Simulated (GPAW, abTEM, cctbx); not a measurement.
# HgF2: the scripts behind a bonding study

Short scripts, each with its output. The structure was built from the fluorite structure type, with a starting volume within about 10 % of a database entry's, and then relaxed; it need not be the stable form.

## Step 1: Build the all-electron density and subtract free atoms

```text
cell
1.0
     0.000000000    2.819263875    2.819263875
     2.819263875    0.000000000    2.819263875
     2.819263875    2.819263875    0.000000000
Hg F
1 2
Direct
0.000000000 0.000000000 0.000000000
0.250000000 0.250000000 0.250000000
0.750000000 0.750000000 0.750000000
```

```python
import numpy as np
from ase.io import read
from ase.units import Bohr
from gpaw import GPAW, PW, FermiDirac
from gpaw.calculator import GPAW as OldGPAW
from gpaw.mpi import serial_comm, world
from scipy.special import erfc
from scipy.spatial import cKDTree

atoms = read("cell.vasp")
atoms.calc = GPAW(mode=PW(550), xc="PBE", kpts={"size": (6, 6, 6), "gamma": True},
                 occupations=FermiDirac(0.05), maxiter=120, symmetry={"tolerance": 1e-5}, txt="scf.txt")
atoms.get_potential_energy()
rho = atoms.calc.get_all_electron_density(gridrefinement=2)
moments = atoms.get_magnetic_moments() if atoms.calc.get_number_of_spins() == 2 else np.zeros(len(atoms))
total = atoms.get_magnetic_moment() if moments.any() else 0.0
if world.rank == 0:
    free = OldGPAW(mode=PW(550), xc="PBE", txt=None, communicator=serial_comm)
    neutral = atoms.copy()
    neutral.set_initial_magnetic_moments(None)
    free.initialize(neutral)
    free.set_positions(neutral)
    drho = rho - free.get_all_electron_density(gridrefinement=2)
    # GPAW starts from confined atoms: exchange their smooth part for that of the datasets' free atoms
    h = np.stack(np.meshgrid(*[np.fft.fftfreq(n, 1 / n) for n in drho.shape], indexing="ij"), -1)
    gabs = np.linalg.norm(h @ atoms.cell.reciprocal(), axis=-1)
    tails = np.fft.fftn(free.get_pseudo_density(gridrefinement=2))
    g, form, v0 = np.linspace(0, gabs.max(), 1500), {}, 0
    for e in set(atoms.symbols):
        idx = atoms.symbols.search(e)
        d = free.setups[idx[0]].data
        r, w = d.rgd.r_g * Bohr, d.rgd.r_g**2 * d.rgd.dr_g
        j0 = np.sinc(2 * g[:, None] * r)
        smooth = sum(f * p**2 for f, p in zip(d.f_j, d.phit_jg)) + np.sqrt(4 * np.pi) * d.nct_g
        full = sum(f * p**2 for f, p in zip(d.f_j, d.phi_jg)) + np.sqrt(4 * np.pi) * d.nc_g
        phase = sum(np.exp(-2j * np.pi * h @ s) for s in atoms.get_scaled_positions()[idx])
        tails -= np.interp(gabs, g, j0 @ (smooth * w)) * phase * drho.size / atoms.get_volume()
        form[e] = j0 @ (full * w)
        v0 += 2 * np.pi / 3 * 14.3996 * (full * w * r**2).sum() * len(idx)  # V A^3
    tails *= 0.5 * erfc((gabs - 1.8) / 0.25)  # the tails differ at long wavelengths alone
    drho += np.fft.ifftn(tails).real  # crystal minus superposed spherical free atoms
    np.save("drho.npy", drho)
    dv = atoms.get_volume() / drho.size
    print("grid", drho.shape, " electrons %.3f" % (rho.sum() * dv), " moved by bonding %.3f e" % (abs(drho).sum() * dv / 2))
    pts = np.indices(drho.shape).reshape(3, -1).T / drho.shape @ atoms.cell
    shifts = (np.indices((3, 3, 3)).reshape(3, -1).T - 1) @ atoms.cell
    images = (atoms.positions[None] + shifts[:, None]).reshape(-1, 3)
    dist, idx = cKDTree(images).query(pts, k=4)
    out = drho.ravel()[dist[:, 0] > 0.5]
    print("deformation density beyond 0.5 A of the nuclei: max %.3f, min %.3f e/A^3" % (out.max(), out.min()))
    tie = dist < dist[:, :1] + 1e-4
    q = -np.bincount((idx % len(atoms))[tie], (drho.ravel()[:, None] / tie.sum(1, keepdims=True) * tie)[tie], len(atoms)) * dv
    print("atom        x       y       z   Voronoi charge  moment")
    for a, s, c, m in zip(atoms, atoms.get_scaled_positions(), q, moments):
        print("%-2s%-3d %7.4f %7.4f %7.4f %10.3f %10.2f" % (a.symbol, a.index + 1, *s, c, m))
    np.savez("free.npz", g=g, **form)
    print("mean inner potential of superposed free atoms %.3f V" % (v0 / atoms.get_volume()))
    print("total magnetic moment %.3f muB" % total)
```

```console
$ OMP_NUM_THREADS=1 gpaw python run.py > gpaw.log
```

```text
grid (48, 48, 48)  electrons 98.000  moved by bonding 0.790 e
deformation density beyond 0.5 A of the nuclei: max 0.185, min -0.098 e/A^3
atom        x       y       z   Voronoi charge  moment
Hg1    0.0000  0.0000  0.0000      0.489       0.00
F 2    0.2500  0.2500  0.2500     -0.245       0.00
F 3    0.7500  0.7500  0.7500     -0.245       0.00
mean inner potential of superposed free atoms 15.613 V
total magnetic moment 0.000 muB
```

Time: 32 s on 1 core of Intel(R) Xeon(R) Processor @ 2.80GHz (Skylake/Cascade Lake) (shared host), peak memory 0.27 GiB.

## Step 2: Fourier-transform the difference

```python
from cctbx import adptbx, crystal, miller, xray
from cctbx.eltbx import tiny_pse
import numpy as np

cs = crystal.symmetry(unit_cell=(5.6385, 5.6385, 5.6385, 90, 90, 90), space_group_symbol='Hall: -F 4 2 3')  # Fm-3m
atoms = [  # label, site, U (iso, or U11 U22 U33 U12 U13 U23 in A^2), occupancy
    ("Hg1", (0, 0, 0), 0.0000, 1),
    ("F1", (0.25, 0.75, 0.75), 0.0000, 1),
]
xs = xray.structure(crystal_symmetry=cs)
for label, site, u, occ in atoms:
    u = adptbx.u_cif_as_u_star(cs.unit_cell(), u) if isinstance(u, tuple) else u
    xs.add_scatterer(xray.scatterer(label, site=site, u=u, occupancy=occ))
xs.scattering_type_registry(table="wk1995")
drho = np.load("drho.npy")
T = np.array([[-1, 1, 1], [1, -1, 1], [1, 1, -1]])  # conventional axes in terms of the primitive ones
dF = np.fft.ifftn(drho) * 179.26569  # electrons a conventional cell, indexed by primitive hkl
ms = miller.build_set(cs, anomalous_flag=False, d_min=0.9).sort("resolution")
iam = ms.structure_factors_from_scatterers(xs, algorithm="direct").f_calc()
p1 = xs.expand_to_p1()
z = np.array([tiny_pse.table(sc.scattering_type).atomic_number() for sc in p1.scatterers()])
x = np.array(p1.sites_frac())
free = np.load("free.npz")
print("static structure factors of the conventional cell: F in electrons, V (Mott-Bethe) in volts")
print("   h  k  l      d  |F| table  |F| free   |F| DFT   change   |V| free  |V| DFT  change %")
for h, d, table in list(zip(ms.indices(), ms.d_spacings().data(), iam.data()))[:16]:
    df = dF[tuple(np.rint(np.linalg.solve(T, h)).astype(int))]
    phase = np.exp(2j * np.pi * x @ h)
    f = sum(np.interp(1 / d, free["g"], free[sc.scattering_type]) * p for sc, p in zip(p1.scatterers(), phase))
    fz = (z * phase).sum()
    c = 14.3996 * d * d / (np.pi * cs.unit_cell().volume())
    v0, v1 = abs(fz - f) * c, abs(fz - f - df) * c
    print("%4d%3d%3d %7.4f %9.3f %9.3f %9.3f %8.3f %9.3f %8.3f %8s" % (h + (d, abs(table), abs(f), abs(f + df), abs(f + df) - abs(f), v0, v1, "%.1f" % (100 * (v1 / v0 - 1)) if v0 > 0.02 else "-")))
```

```console
$ python run.py
```

```text
static structure factors of the conventional cell: F in electrons, V (Mott-Bethe) in volts
   h  k  l      d  |F| table  |F| free   |F| DFT   change   |V| free  |V| DFT  change %
   1  1  1  3.2554   287.609   287.554   287.140   -0.414     8.792    8.904      1.3
   0  2  0  2.8192   222.919   223.252   221.302   -1.950     5.029    5.426      7.9
   0  2  2  1.9935   302.481   301.993   303.448    1.455     9.146    8.998     -1.6
   1  3  1  1.7001   242.547   242.234   242.756    0.522     5.747    5.708     -0.7
   2  2  2  1.6277   199.117   198.969   199.260    0.291     3.321    3.302     -0.6
   0  4  0  1.4096   259.607   259.221   259.521    0.299     6.746    6.731     -0.2
   1  3  3  1.2936   216.794   216.584   216.899    0.316     4.425    4.411     -0.3
   0  4  2  1.2608   183.841   183.668   183.865    0.197     2.615    2.607     -0.3
   2  4  2  1.1510   232.174   232.189   232.157   -0.032     5.413    5.414      0.0
   3  3  3  1.0851   198.770   198.810   198.633   -0.177     3.649    3.654      0.1
   1  5  1  1.0851   198.770   198.810   198.733   -0.077     3.649    3.651      0.1
   0  4  4  0.9968   212.794   213.015   212.832   -0.183     4.547    4.551      0.1
   1  5  3  0.9531   185.215   185.321   185.114   -0.207     3.128    3.133      0.2
   0  6  0  0.9397   162.439   162.414   162.242   -0.172     1.933    1.936      0.2
   2  4  4  0.9397   162.439   162.414   162.272   -0.142     1.933    1.936      0.2
```

Time: 0.85 s.

## Step 3: Propagate a plane wave with and without the bonding term

```python
import abtem
import numpy as np
from ase.build import make_supercell
from ase.io import read

abtem.config.set({"dask.lazy": False, "fft": "fftw", "diagnostics.progress_bar": False})
M = [[1, 1, -1], [-2, 2, 0], [0, 0, 2]]  # rows: x, y and beam direction in the primitive cell's axes
unit = make_supercell(read("cell.vasp"), M)
unit.set_cell(list(unit.cell.lengths()) + [90, 90, 90], scale_atoms=True)
unit.positions[:, 2] += 0.4984  # keeps atomic planes off the slice boundaries
unit.wrap()
slab = unit * (2, 2, 48)
print(slab.get_chemical_formula(), "| box %.2f x %.2f x %.2f A" % tuple(slab.cell.lengths()))

# change of the potential by bonding, from the DFT deformation density (Poisson's equation term by term)
drho = np.load("drho.npy")
prim = read("cell.vasp")
h = np.stack(np.meshgrid(*[np.fft.fftfreq(n, 1 / n) for n in drho.shape], indexing="ij"), -1).reshape(-1, 3).astype(int)
g2 = ((h @ prim.cell.reciprocal()) ** 2).sum(1)
keep = (g2 > 0) & (g2 < 2.5**2)
shape = (162, 228, 48)
vg = np.zeros(shape, complex)
hm = h[keep] @ np.array(M).T
move = np.exp(-2j * np.pi * hm[:, 2] * (0.4984 / unit.cell[2, 2] - 0.5 / shape[2]))  # the same shift, sampled at mid-points
vg[tuple(hm.T % np.array(shape)[:, None])] = -14.3996 / np.pi * (np.fft.fftn(drho).ravel() / drho.size)[keep] / g2[keep] * move
dV = np.fft.ifftn(vg).real * vg.size
dV = dV.reshape(162, 228, 8, 6).mean(3) * unit.cell[2, 2] / 8  # V A, projected in each slice
dV = np.tile(dV.transpose(2, 0, 1), (48, 2, 2))


def build(atoms):
    p = abtem.Potential(atoms, gpts=(324, 456), slice_thickness=[slab.cell[2, 2] / 384] * 384,
                        parametrization="lobato", projection="infinite", exit_planes=32).build()
    p.array[:] += BONDING * dV
    return p


sigmas = {'Hg': 0.054, 'F': 0.077}  # r.m.s. displacement along each axis, A
u = np.array([sigmas[s] for s in slab.symbols])[:, None]
rng = np.random.default_rng(150)


def potentials():
    for _ in range(3):  # frozen phonons, one configuration at a time
        atoms = slab.copy()
        atoms.positions += u * rng.standard_normal((len(atoms), 3))
        atoms.wrap()
        yield build(atoms)


for label, BONDING in (("IAM", 0.0), ("DFT", 1.0)):
    print("=====", label)
    rng = np.random.default_rng(150)  # the same displacements for both
    potential = build(slab)
    print("grid", potential.gpts, "slices", potential.num_slices)
    thickness = potential.exit_thicknesses
    wave = abtem.PlaneWave(energy=200000)
    dp = np.mean([wave.multislice(p).diffraction_patterns(max_angle="valid").array for p in potentials()], axis=0)
    hkl = [(0, 0, 0), (1, -1, 1), (0, 0, 2), (2, -2, 0), (1, -1, 3), (2, -2, 2), (3, -3, 1)]
    nx, ny = dp.shape[-2:]
    print("intensity of each beam, fraction of the incident wave")
    print("  t (A)" + "".join("%9s" % " ".join(map(str, h)) for h in hkl) + "  diffuse    total")
    grid = np.zeros((nx, ny), bool)
    grid[nx // 2 % 2::2, ny // 2 % 2::2] = True
    for t, a in list(zip(thickness, dp))[1:]:
        idx = [np.rint(np.array(M) @ np.linalg.solve([[-1, 1, 1], [1, -1, 1], [1, 1, -1]], h)).astype(int) for h in hkl]
        print("%7.1f" % t + "".join("%9.5f" % a[nx // 2 + i[0] * 2, ny // 2 + i[1] * 2] for i in idx) + "%9.4f%9.4f" % (a[~grid].sum(), a.sum()))
```

```console
$ python run.py
```

```text
F3072Hg1536 | box 11.28 x 15.95 x 382.76 A
===== IAM
grid (324, 456) slices 384
intensity of each beam, fraction of the incident wave
  t (A)    0 0 0   1 -1 1    0 0 2   2 -2 0   1 -1 3   2 -2 2   3 -3 1  diffuse    total
   31.9  0.83982  0.00384  0.00413  0.00565  0.00131  0.00521  0.00126   0.0315   0.9949
   63.8  0.74535  0.01064  0.00695  0.02141  0.00045  0.01086  0.00095   0.0450   0.9926
   95.7  0.61477  0.01452  0.02180  0.03298  0.00009  0.01911  0.00142   0.0633   0.9895
  127.6  0.47904  0.02040  0.04485  0.04184  0.00079  0.02061  0.00183   0.0808   0.9865
  159.5  0.37909  0.02498  0.07703  0.04379  0.00266  0.01605  0.00124   0.0995   0.9836
  191.4  0.31738  0.02819  0.11063  0.03810  0.00518  0.00888  0.00048   0.1143   0.9806
  223.3  0.28225  0.02944  0.13639  0.02670  0.00713  0.00382  0.00011   0.1276   0.9783
  255.2  0.26389  0.02817  0.14831  0.01470  0.00715  0.00456  0.00004   0.1378   0.9765
  287.1  0.27056  0.02582  0.14234  0.01147  0.00472  0.01062  0.00010   0.1465   0.9748
  319.0  0.29656  0.02142  0.12140  0.01512  0.00200  0.01524  0.00033   0.1547   0.9732
  350.9  0.34800  0.01701  0.08962  0.02295  0.00029  0.01553  0.00071   0.1647   0.9712
  382.8  0.41915  0.01326  0.05960  0.02965  0.00013  0.01336  0.00057   0.1735   0.9693
===== DFT
grid (324, 456) slices 384
intensity of each beam, fraction of the incident wave
  t (A)    0 0 0   1 -1 1    0 0 2   2 -2 0   1 -1 3   2 -2 2   3 -3 1  diffuse    total
   31.9  0.84116  0.00397  0.00340  0.00514  0.00136  0.00540  0.00127   0.0315   0.9949
   63.8  0.74954  0.01140  0.00474  0.01928  0.00052  0.01134  0.00095   0.0450   0.9926
   95.7  0.62596  0.01586  0.01582  0.02925  0.00012  0.01958  0.00149   0.0634   0.9894
  127.6  0.49787  0.02246  0.03422  0.03658  0.00077  0.02094  0.00190   0.0816   0.9863
  159.5  0.40475  0.02776  0.06114  0.03770  0.00263  0.01602  0.00127   0.1017   0.9830
  191.4  0.34741  0.03167  0.09013  0.03230  0.00529  0.00850  0.00047   0.1179   0.9797
  223.3  0.31147  0.03335  0.11307  0.02214  0.00753  0.00324  0.00008   0.1329   0.9769
  255.2  0.28597  0.03212  0.12494  0.01192  0.00784  0.00396  0.00004   0.1447   0.9748
  287.1  0.28223  0.02950  0.12183  0.00999  0.00543  0.01017  0.00013   0.1550   0.9726
  319.0  0.29608  0.02431  0.10604  0.01406  0.00245  0.01524  0.00040   0.1646   0.9707
  350.9  0.33628  0.01870  0.08040  0.02157  0.00040  0.01594  0.00089   0.1765   0.9682
  382.8  0.39970  0.01338  0.05571  0.02778  0.00013  0.01380  0.00082   0.1872   0.9659
```

Time: 2.1 min.

[Outputs are excerpts: Python notices, other lines and further rows are left out; steps that failed or that the build refused (PBEsol, TPSS) are not shown.]

[Logs are printed without paths, hosts, clocks, repeated set-up lines and the standing remarks that a program may print on its own settings, such as how far it seeks lower states.]
